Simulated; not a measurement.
# Simulated STM of Cu(100)-p(2x2)-Au, bridge site, part 2 of 3

Aim: Tersoff-Hamann images and vacuum spectra of Cu(100)-p(2x2)-Au, bridge site.

Plane-wave DFT, PBE, built-in PAW (the session's first sound run).

So far, work function, upper face (eV): step 2 (relaxing the slab) 4.62.

**3. Images and spectra**

This step: plane-wave DFT, PBE, built-in PAW; Tersoff-Hamann images.

In the Tersoff-Hamann model the current follows the density of the states between the Fermi level and the bias, at the tip's place. That density is a faint tail, so the mesh is dense, empty bands are added and converged tightly, and narrow windows give the spectrum.

input.yaml

```yaml
crystal:
  lattice:
    - [5.1053109602, 0.0, 0.0]
    - [0.0, 5.1053109602, 0.0]
    - [0.0, 0.0, 24.8317506077]
  atoms:
    - { symbol: Cu, position: [0.25, 0.25, 0.3423036955] }
    - { symbol: Cu, position: [0.25, 0.75, 0.3423036955] }
    - { symbol: Cu, position: [0.75, 0.25, 0.3423036955] }
    - { symbol: Cu, position: [0.75, 0.75, 0.3423036955] }
    - { symbol: Cu, position: [0.0, 0.0, 0.4149928921] }
    - { symbol: Cu, position: [0.0, 0.5, 0.4149928921] }
    - { symbol: Cu, position: [0.5, 0.0, 0.4149928921] }
    - { symbol: Cu, position: [0.5, 0.5, 0.4149928921] }
    - { symbol: Cu, position: [0.25, 0.2526267638, 0.4885488145] }
    - { symbol: Cu, position: [0.25, 0.7473732362, 0.4885488145] }
    - { symbol: Cu, position: [0.75, 0.2519819761, 0.4894604661] }
    - { symbol: Cu, position: [0.75, 0.7480180239, 0.4894604661] }
    - { symbol: Cu, position: [-0.0061699967, 0.0, 0.5599290887] }
    - { symbol: Cu, position: [0.0018826385, 0.5, 0.5631756992] }
    - { symbol: Cu, position: [0.5061699967, 0.0, 0.5599290887] }
    - { symbol: Cu, position: [0.4981173615, 0.5, 0.5631756992] }
    - { symbol: Au, position: [0.25, 0.0, 0.6444921886] }
kpoints:
  mp_grid: { grid: [12, 12, 1] }
hamiltonian:
  xc: pbe
scf:
  occupations: { method: fermi_dirac, width: 0.05 }
  convergence: { dr2_threshold: 1.0e-09 }
  n_extra_bands: 33
efield:
  axis: 3
  dipole_correction: true
  ramp_position: 0.97
  ramp_width: 0.06
output:
  band_densities:
    - { e_range: [-0.05, 0] }
    - { e_range: [-0.4, 0] }
    - { e_range: [-1.2, 0] }
    - { e_range: [0, 0.05] }
    - { e_range: [0, 0.4] }
    - { e_range: [0, 1.2] }
    - { e_range: [-2.0, -1.8] }
    - { e_range: [-1.8, -1.6] }
    - { e_range: [-1.6, -1.4] }
    - { e_range: [-1.4, -1.2] }
    - { e_range: [-1.2, -1.0] }
    - { e_range: [-1.0, -0.8] }
    - { e_range: [-0.8, -0.6] }
    - { e_range: [-0.6, -0.4] }
    - { e_range: [-0.4, -0.2] }
    - { e_range: [-0.2, 0.0] }
    - { e_range: [0.0, 0.2] }
    - { e_range: [0.2, 0.4] }
    - { e_range: [0.4, 0.6] }
    - { e_range: [0.6, 0.8] }
    - { e_range: [0.8, 1.0] }
    - { e_range: [1.0, 1.2] }
    - { e_range: [1.2, 1.4] }
    - { e_range: [1.4, 1.6] }
    - { e_range: [1.6, 1.8] }
    - { e_range: [1.8, 2.0] }
  band_residual_tolerance: 0.0001
  dos: { projected: true, e_range: [-5, 4] }
  write_potential: true
  write_density: true
  volumetric_format: npy
```

Command:

```console
dft run input.yaml --threads 4 --pin off --max-ram 12288MiB --backend cpu --events-out ev --progress --plain --runs-dir out
```

Numbers of over 12 decimals in the logs are rounded to 6 here.

Output:

```text
[...]
Crystal: 17 atoms, lattice volume = 647.220 Å³
Basis set: ecut = 420 eV, 12643 PW (Γ)
Bands: 195, of which v1, the nominal top of the filled ones, is band 162 counted from 1 (161 counted from 0)
Symmetry: 4 space group operations
[...]
k-points: 49 of 144
[...]
SCF iter   1: F=—  HF=-119146.821139 eV  |F-HF|=—  |Δ(HF+E_count)|=         —  Δρ=1.70e-3  dr2=4.05e-2  ethr=1.77e-3  p=0.015 e·Å  D=4.24e-3 V/Å  ΔV_dip=-0.11 eV  dr2_dipole=2.16e-3  V_vac-E_F(+/−)=4.37/4.48 eV  ⟨swp⟩=6.9  Hψ=38585  notcnv=0  defer=780
[...]
SCF iter  13: F=-119146.842105 eV  HF=-119146.842105 eV  |F-HF|=1.31e-9  |Δ(HF+E_count)|=   2.09e-8  Δρ=3.46e-7  dr2=9.22e-10  ethr=1.00e-12  p=-0.017 e·Å  D=-4.68e-3 V/Å  ΔV_dip=0.12 eV  dr2_dipole=9.16e-11  V_vac-E_F(+/−)=4.63/4.51 eV  ⟨swp⟩=20.2  Hψ=47476  notcnv=0
SCF 1 converged in 13 iterations: F = -119146.842105 eV  dr2 = 9.22e-10
[...]
SCF converged after 13 iterations
Free energy (F): -119146.842105 eV
[...]
Internal energy: -119146.793525 eV  (E = F + TS)
E sigma→0 (E₀):  -119146.817815 eV
Entropy (-TS):   -0.048579 eV (-2.858 meV/atom)
Fermi energy:    2.323458 eV
Dipole field:    D = -0.004673 V/Å  (p = -0.016716 e·Å, saw-weighted, corrected)
Work function:   Φ+ = 4.6250 eV   Φ− = 4.5090 eV
[...]
--- Band table (eV; the first three rows and the last of 49) ---
  k-point 0: bands = [... 158 lower, 2.0068, 2.0186, 2.0226, 2.2950, 2.2951, 2.3427, 2.3865, 2.7766, ... 29 higher]
  k-point 1: bands = [... 158 lower, 1.6127, 2.0676, 2.0782, 2.3572, 2.3939, 2.5860, 2.8449, 2.9037, ... 29 higher]
  k-point 2: bands = [... 158 lower, 1.2554, 2.2116, 2.2189, 2.4908, 2.5615, 2.6311, 3.0709, 3.6675, ... 29 higher]
  k-point 48: bands = [... 158 lower, 1.1854, 1.2239, 1.2672, 1.9096, 2.5579, 2.6582, 2.6637, 3.4345, ... 29 higher]
--- Band densities, each state counted as filled ---
  window                                       electrons  max residual (eV)  cut levels
  e_range: [-0.05, 0]                           0.319444             1.3e-6           0
  e_range: [-0.4, 0]                            2.277778             1.3e-6           0
  e_range: [-1.2, 0]                            7.833333             1.3e-6           0
  e_range: [0, 0.05]                            0.319444             6.4e-6           0
  e_range: [0, 0.4]                             2.430556             2.9e-5           0
  e_range: [0, 1.2]                             6.569444             4.1e-5           0
  e_range: [-2, -1.8]                          14.097222             1.2e-6           0
  e_range: [-1.8, -1.6]                        17.888889             1.4e-6           0
  e_range: [-1.6, -1.4]                        15.416667             1.5e-6           0
  e_range: [-1.4, -1.2]                         3.555556             9.4e-7           0
  e_range: [-1.2, -1]                           1.861111             9.4e-7           0
  e_range: [-1, -0.8]                           1.236111             8.3e-7           0
  e_range: [-0.8, -0.6]                         1.416667             8.5e-7           0
  e_range: [-0.6, -0.4]                         1.041667             1.1e-6           0
  e_range: [-0.4, -0.2]                         1.000000             1.2e-6           0
  e_range: [-0.2, 0]                            1.277778             1.3e-6           0
  e_range: [0, 0.2]                             0.805556             2.6e-5           0
  e_range: [0.2, 0.4]                           1.625000             2.9e-5           0
  e_range: [0.4, 0.6]                           0.986111             4.1e-5           0
  e_range: [0.6, 0.8]                           0.888889             3.4e-5           0
  e_range: [0.8, 1]                             1.055556             3.3e-5           0
  e_range: [1, 1.2]                             1.208333             3.3e-5           0
  e_range: [1.2, 1.4]                           0.833333             2.2e-5           0
  e_range: [1.4, 1.6]                           1.166667             2.7e-5           0
  e_range: [1.6, 1.8]                           0.777778             2.0e-5           0
  e_range: [1.8, 2]                             1.000000             3.4e-5           0
```

Wall time 3.6 min (4 threads of Intel Xeon Platinum 8488C (Sapphire Rapids), shared host); peak memory 7.1 GiB; 14 min of CPU time.

Reading the cycles: dr2 is the Hartree energy of the density residual (eV), the measure of convergence; HF is the Harris–Foulkes estimate of the energy, which meets the free energy F at convergence.

This step gave:

| Property | Result |
| --- | --- |
| energy at zero smearing | -119146.8178 eV |
| work function, upper face | 4.625 eV |
| work function, lower face | 4.509 eV |
| dipole along the normal | -0.01672 e·Å |
| decay constant at -0.05 V | 1.228 Å⁻¹ |
| decay constant at -0.4 V | 1.214 Å⁻¹ |
| decay constant at -1.2 V | 1.235 Å⁻¹ |
| decay constant at +0.05 V | 1.157 Å⁻¹ |
| decay constant at +0.4 V | 1.195 Å⁻¹ |
| decay constant at +1.2 V | 1.062 Å⁻¹ |
| step between the vacuum levels | 0.1161 eV |

Tip height over the top atom over a1 and a2. Constant current at the density 1.545e-06 e/Å^3, sample bias +0.4 V.

Values in Å, 12 rows by 16 columns, each cell a mean:
```
4.66 4.74 4.79 4.82 4.83 4.82 4.78 4.73 4.64 4.55 4.45 4.37 4.34 4.38 4.46 4.56
4.61 4.69 4.74 4.77 4.78 4.77 4.74 4.68 4.59 4.50 4.40 4.32 4.29 4.32 4.41 4.51
4.51 4.58 4.64 4.67 4.68 4.67 4.63 4.58 4.49 4.39 4.29 4.21 4.18 4.21 4.30 4.40
4.39 4.47 4.52 4.56 4.57 4.55 4.52 4.46 4.37 4.27 4.17 4.09 4.06 4.09 4.18 4.28
4.23 4.31 4.37 4.41 4.42 4.40 4.37 4.31 4.22 4.12 4.01 3.93 3.90 3.94 4.02 4.13
4.16 4.24 4.30 4.33 4.34 4.33 4.29 4.24 4.14 4.04 3.94 3.86 3.83 3.87 3.95 4.05
4.21 4.29 4.35 4.38 4.39 4.38 4.34 4.28 4.19 4.09 3.99 3.91 3.88 3.91 4.00 4.10
4.33 4.40 4.46 4.49 4.50 4.49 4.46 4.40 4.31 4.21 4.11 4.02 3.99 4.03 4.11 4.22
4.48 4.55 4.61 4.64 4.65 4.64 4.61 4.55 4.46 4.36 4.26 4.18 4.15 4.18 4.27 4.37
4.58 4.65 4.70 4.74 4.75 4.73 4.70 4.64 4.56 4.46 4.36 4.28 4.25 4.29 4.37 4.47
4.65 4.73 4.78 4.81 4.82 4.81 4.78 4.72 4.63 4.54 4.44 4.36 4.33 4.37 4.45 4.55
4.68 4.75 4.80 4.83 4.84 4.83 4.80 4.74 4.66 4.56 4.47 4.39 4.36 4.39 4.48 4.57
```
Columns: a1 from 0 to 0.944; rows upwards: a2 from 0 to 0.944.

Tip height over the top atom over a1 and a2. Constant current at the density 1.030e-05 e/Å^3, sample bias +1.2 V.

Ten even steps from '0' (4.01 Å) to '9' (4.80 Å):
```
789999998776544567
788999988765544556
778899887765444456
677888877654333345
566777766543322334
456666665432211223
345555554322100122
334455443321000012
234444443221000012
334455443321000012
345555554322100122
456666665432211223
566777766543322334
677888877654333345
778899887765444456
788999988765544556
789999998776544567
889999998876544567
```
Columns: a1 from 0 to 0.944; rows upwards: a2 from 0 to 0.944.

Tip height over the top atom over a1 and a2. Constant current at the density 1.376e-07 e/Å^3, sample bias -0.05 V.

Values in Å, 12 rows by 16 columns, each cell a mean:
```
4.64 4.73 4.80 4.83 4.84 4.83 4.79 4.73 4.62 4.49 4.34 4.20 4.15 4.21 4.36 4.50
4.60 4.69 4.75 4.79 4.80 4.79 4.75 4.68 4.57 4.45 4.30 4.16 4.10 4.17 4.31 4.46
4.50 4.60 4.66 4.70 4.71 4.70 4.66 4.59 4.48 4.35 4.20 4.07 4.02 4.08 4.22 4.37
4.41 4.50 4.57 4.61 4.62 4.60 4.56 4.49 4.38 4.25 4.11 3.98 3.93 3.99 4.12 4.27
4.28 4.38 4.45 4.49 4.50 4.48 4.44 4.37 4.26 4.13 3.99 3.87 3.82 3.88 4.00 4.15
4.23 4.32 4.39 4.43 4.44 4.43 4.39 4.32 4.20 4.08 3.94 3.82 3.77 3.83 3.95 4.09
4.26 4.36 4.43 4.47 4.48 4.46 4.42 4.35 4.24 4.11 3.97 3.85 3.80 3.86 3.98 4.13
4.36 4.45 4.52 4.56 4.57 4.55 4.51 4.44 4.33 4.20 4.06 3.93 3.88 3.94 4.07 4.22
4.48 4.58 4.64 4.68 4.69 4.68 4.64 4.57 4.46 4.33 4.18 4.05 3.99 4.06 4.20 4.34
4.57 4.66 4.72 4.76 4.77 4.76 4.72 4.65 4.54 4.41 4.26 4.13 4.07 4.14 4.28 4.43
4.63 4.72 4.79 4.83 4.84 4.82 4.78 4.72 4.61 4.48 4.33 4.20 4.14 4.21 4.35 4.50
4.65 4.75 4.81 4.85 4.86 4.84 4.81 4.74 4.63 4.50 4.35 4.22 4.16 4.23 4.37 4.52
```
Columns: a1 from 0 to 0.944; rows upwards: a2 from 0 to 0.944.

Tip height over the top atom over a1 and a2. Constant current at the density 4.315e-05 e/Å^3, sample bias -0.4 V.

Values in Å, 12 rows by 16 columns, each cell a mean:
```
3.20 3.30 3.38 3.42 3.44 3.42 3.37 3.30 3.17 3.02 2.86 2.70 2.64 2.72 2.87 3.04
3.13 3.24 3.31 3.36 3.37 3.35 3.31 3.23 3.10 2.95 2.78 2.62 2.56 2.63 2.80 2.97
2.97 3.08 3.16 3.21 3.22 3.21 3.16 3.07 2.94 2.78 2.60 2.44 2.38 2.45 2.62 2.80
2.79 2.91 2.99 3.04 3.05 3.04 2.98 2.90 2.76 2.59 2.41 2.24 2.18 2.26 2.42 2.61
2.52 2.65 2.74 2.79 2.81 2.79 2.73 2.64 2.49 2.32 2.13 1.99 1.93 2.00 2.15 2.34
2.37 2.50 2.60 2.65 2.67 2.65 2.59 2.49 2.34 2.17 2.00 1.87 1.82 1.88 2.02 2.19
2.47 2.60 2.69 2.74 2.76 2.74 2.68 2.59 2.44 2.27 2.09 1.94 1.89 1.95 2.10 2.29
2.68 2.80 2.89 2.94 2.96 2.94 2.88 2.79 2.65 2.48 2.30 2.14 2.07 2.15 2.31 2.50
2.93 3.04 3.12 3.17 3.19 3.17 3.12 3.03 2.90 2.74 2.56 2.40 2.33 2.41 2.58 2.76
3.07 3.18 3.26 3.31 3.32 3.30 3.26 3.17 3.05 2.89 2.72 2.56 2.50 2.57 2.74 2.91
3.18 3.29 3.37 3.41 3.42 3.41 3.36 3.28 3.16 3.01 2.84 2.69 2.63 2.70 2.86 3.03
3.22 3.33 3.40 3.44 3.46 3.44 3.39 3.32 3.19 3.05 2.88 2.73 2.67 2.74 2.90 3.06
```
Columns: a1 from 0 to 0.944; rows upwards: a2 from 0 to 0.944.

Density over a1 and a2. Constant height 4.5 Å over the top atom, sample bias +0.05 V.

Values in units of 1e-7 e/Å³, 12 rows by 16 columns, each cell a mean:
```
4.3 4.9 5.4 5.7 5.8 5.7 5.3 4.8 4.2 3.7 3.3 3.0 2.9 3.0 3.3 3.7
3.9 4.4 4.8 5.1 5.2 5.1 4.8 4.4 3.8 3.4 3.0 2.8 2.7 2.8 3.0 3.4
3.2 3.6 3.9 4.1 4.2 4.1 3.9 3.5 3.1 2.8 2.5 2.4 2.3 2.4 2.5 2.8
2.7 2.9 3.2 3.3 3.4 3.3 3.1 2.9 2.6 2.3 2.1 2.0 2.0 2.0 2.2 2.4
2.1 2.3 2.5 2.6 2.6 2.6 2.5 2.3 2.1 1.9 1.8 1.7 1.7 1.7 1.8 1.9
2.0 2.1 2.2 2.3 2.4 2.3 2.2 2.1 1.9 1.8 1.7 1.6 1.6 1.6 1.7 1.8
2.1 2.2 2.4 2.5 2.5 2.5 2.4 2.2 2.0 1.9 1.7 1.7 1.6 1.7 1.7 1.9
2.4 2.6 2.8 3.0 3.0 3.0 2.8 2.6 2.4 2.2 2.0 1.9 1.8 1.9 2.0 2.2
3.1 3.4 3.7 3.9 4.0 3.9 3.7 3.4 3.0 2.7 2.4 2.3 2.2 2.3 2.4 2.7
3.7 4.1 4.5 4.7 4.8 4.7 4.4 4.1 3.6 3.2 2.8 2.6 2.5 2.6 2.9 3.2
4.2 4.8 5.3 5.6 5.7 5.6 5.2 4.7 4.1 3.6 3.2 3.0 2.9 3.0 3.3 3.7
4.5 5.1 5.6 5.9 6.0 5.9 5.5 5.0 4.3 3.8 3.4 3.1 3.0 3.1 3.4 3.9
```
Columns: a1 from 0 to 0.944; rows upwards: a2 from 0 to 0.944.

Local density of states 4 A over the top atom against energy, zero at the Fermi level; values in e/(Å³ eV):

| energy (eV) | mean over the cell | over Au (atom 17) | over Cu (atom 13) |
| --- | --- | --- | --- |
| -1.90 | 1.9e-6 | 3.4e-6 | 1.8e-6 |
| -1.70 | 2.1e-6 | 5.3e-6 | 2.5e-6 |
| -1.50 | 2.7e-6 | 7.0e-6 | 4.3e-6 |
| -1.30 | 3.1e-6 | 7.5e-6 | 5.1e-6 |
| -1.10 | 3.4e-6 | 8.0e-6 | 5.2e-6 |
| -0.90 | 6.0e-6 | 1.5e-5 | 9.2e-6 |
| -0.70 | 7.0e-6 | 1.8e-5 | 1.1e-5 |
| -0.50 | 5.1e-6 | 1.4e-5 | 8.2e-6 |
| -0.30 | 5.0e-6 | 1.4e-5 | 8.1e-6 |
| -0.10 | 1.5e-5 | 3.7e-5 | 2.2e-5 |
| -0.03 | 9.5e-6 | 2.7e-5 | 1.5e-5 |
| 0.03 | 2.0e-5 | 4.4e-5 | 3.0e-5 |
| 0.10 | 1.1e-5 | 2.8e-5 | 1.6e-5 |
| 0.30 | 1.5e-5 | 4.2e-5 | 2.5e-5 |
| 0.50 | 1.2e-5 | 2.8e-5 | 1.8e-5 |
| 0.70 | 2.5e-5 | 5.2e-5 | 3.5e-5 |
| 0.90 | 2.7e-5 | 5.7e-5 | 3.8e-5 |
| 1.10 | 5.9e-5 | 1.4e-4 | 8.7e-5 |
| 1.30 | 1.5e-5 | 3.6e-5 | 2.4e-5 |
| 1.50 | 4.9e-5 | 1.2e-4 | 7.6e-5 |
| 1.70 | 9.4e-6 | 2.2e-5 | 1.5e-5 |
| 1.90 | 6.0e-5 | 1.0e-4 | 7.7e-5 |

States from -1.2 to 0 eV. Planar mean of the window's density against height over the top atom:

| height over the top atom (Å) | planar mean of the window's density (e/Å³) |
| --- | --- |
| 1.50 | 0.00292 |
| 1.75 | 0.00173 |
| 2.00 | 9.9e-4 |
| 2.25 | 5.6e-4 |
| 2.50 | 3.1e-4 |
| 2.75 | 1.7e-4 |
| 3.00 | 9.5e-5 |
| 3.25 | 5.2e-5 |
| 3.50 | 2.8e-5 |
| 3.75 | 1.5e-5 |
| 4.00 | 8.2e-6 |
| 4.25 | 4.4e-6 |
| 4.50 | 2.4e-6 |
| 4.75 | 1.3e-6 |
| 5.00 | 6.8e-7 |
| 5.25 | 3.7e-7 |
| 5.50 | 2.0e-7 |
| 5.75 | 1.1e-7 |
| 6.00 | 5.6e-8 |
| 6.25 | 3.0e-8 |
| 6.50 | 1.6e-8 |
| 6.75 | 8.6e-9 |
| 7.00 | 4.5e-9 |

Projected DOS per atom over height of the atomic layer and energy from the Fermi level. Layers: Cu4 Cu4 Cu4 Cu4 Au from below.

Ten even steps from '_' (0.03 states/eV) to '@' (6.60 states/eV), each cell a mean:
```
__________
__________
__________
__________
__________
__________
__________
__________
__________
__________
__________
__________
..____..__
%%++++%%--
##====**==
##====++==
==++++==@@
--====--++
::------**
..==--....
__::::....
__....____
```
Columns: height of the atomic layer (Å) from 8.5 to 16.0 (not evenly spaced); rows upwards: energy from the Fermi level (eV) from -4.97 to 3.92.

Band density in the ca plane at fractional y = 0.000, with atoms of Cu and Au within 0.2 Å of it.

Values in units of 1e-2 Å⁻³, 8 rows by 16 columns, each cell a mean:
```
0.0 0.1 0.1 0.8 0.1 0.0 0.5 0.5 0.1 0.0 0.0 0.0 0.0 0.0 0.0 0.0
0.0 0.1 0.1 0.1 0.1 0.0 0.1 0.1 0.1 0.0 0.0 0.0 0.0 0.0 0.0 0.0
0.0 0.1 0.1 0.1 0.1 0.0 0.1 0.1 0.1 0.0 0.0 0.0 0.0 0.0 0.0 0.0
0.1 0.1 0.1 1.5 0.1 0.0 0.7 1.0 0.1 0.1 0.0 0.0 0.0 0.0 0.0 0.0
0.1 0.1 0.1 0.8 0.1 0.0 0.2 0.5 0.1 0.2 0.1 0.0 0.0 0.0 0.0 0.0
0.1 0.1 0.1 0.1 0.0 0.0 0.0 0.0 0.2 0.4 0.2 0.0 0.0 0.0 0.0 0.0
0.1 0.1 0.1 0.1 0.0 0.0 0.0 0.1 0.2 0.3 0.1 0.0 0.0 0.0 0.0 0.0
0.1 0.1 0.1 1.5 0.1 0.0 0.4 1.0 0.1 0.1 0.1 0.0 0.0 0.0 0.0 0.0
```
Columns run along c (16.0 Å, from fractional 0.28 to 0.93 of the cell), rows up along a (5.1 Å). Atoms in or near the plane, at fractional coordinates: Cu at (0.41, 0.00), Cu at (0.41, 0.50), Cu at (0.56, 0.99), Cu at (0.56, 0.51), Au at (0.64, 0.25).

Band density in the ca plane at fractional y = 0.000, with atoms of Cu and Au within 0.2 Å of it.

Ten steps, logarithmic in the rise over the least value, from '0' (0.00 Å⁻³) to '9' (0.26 Å⁻³), each cell a mean:
```
11222223686322223478732111111000000000000000
11222222333222222344322111100000000000000000
11222222222222222232221100000000000000000000
11222222222222222222221100000000000000000000
11222222222222222333321110000000000000000000
11222222465322222467532111110000000000000000
11222223797422222489841112221100000000000000
11222223686322222268731122332100000000000000
12222222343222222124311333343210000000000000
12233222222222222111112355443210000000000000
12333222222222222111112356444210000000000000
12232222222222222122211344443210000000000000
12222222465322222246521222333210000000000000
11222223797322222479841122222100000000000000
```
Columns run along c (16.0 Å, from fractional 0.28 to 0.93 of the cell), rows up along a (5.1 Å). Atoms in or near the plane, at fractional coordinates: Cu at (0.41, 0.00), Cu at (0.41, 0.50), Cu at (0.56, 0.99), Cu at (0.56, 0.51), Au at (0.64, 0.25).

Band density in the ca plane at fractional y = 0.000, with atoms of Cu and Au within 0.2 Å of it.

Ten steps, logarithmic in the rise over the least value, from '0' (0.0 Å⁻³) to '9' (1.2 Å⁻³), each cell a mean:
```
01111112576211112478731111110000000000000000
01111111233211112345421000000000000000000000
01121111111111111222211000000000000000000000
01122111111111111221111000000000000000000000
01111111222111111233321000000000000000000000
01111112464211112467521100000000000000000000
01111112697311112489831111111000000000000000
01111112576211111268730112221100000000000000
01111111333111111134311232332100000000000000
01111111111111111111102345432100000000000000
01122111111111111111112355433110000000000000
01111111222111111122211343332100000000000000
01111112464211111146520122322100000000000000
01111112697311111379831111211000000000000000
```
Columns run along c (16.0 Å, from fractional 0.28 to 0.93 of the cell), rows up along a (5.1 Å). Atoms in or near the plane, at fractional coordinates: Cu at (0.41, 0.00), Cu at (0.41, 0.50), Cu at (0.56, 0.99), Cu at (0.56, 0.51), Au at (0.64, 0.25).

By hand: a state at energy E under a flat barrier decays with κ = 0.512 √(barrier in eV) Å⁻¹. For the window at +0.05 V the mean barrier is 4.63 − (+0.03) = 4.60 eV, so κ = 1.10 Å⁻¹ for states at the zone centre; the fit gives 1.16 Å⁻¹. It is larger, as for states with momentum along the surface, which decay faster.

Over the biases and setpoints the corrugation runs from 0.61 to 1.8 Å.

(Continued in part 3 of 3.)

[Logs are printed without paths, hosts, clocks, repeated set-up lines and the standing remarks that a program may print on its own settings, such as how far it seeks lower states.]

[Hosts, paths, dates, database ids (printed as entryN), source tags and the programs' standing remarks are cut or masked in the printed files.]
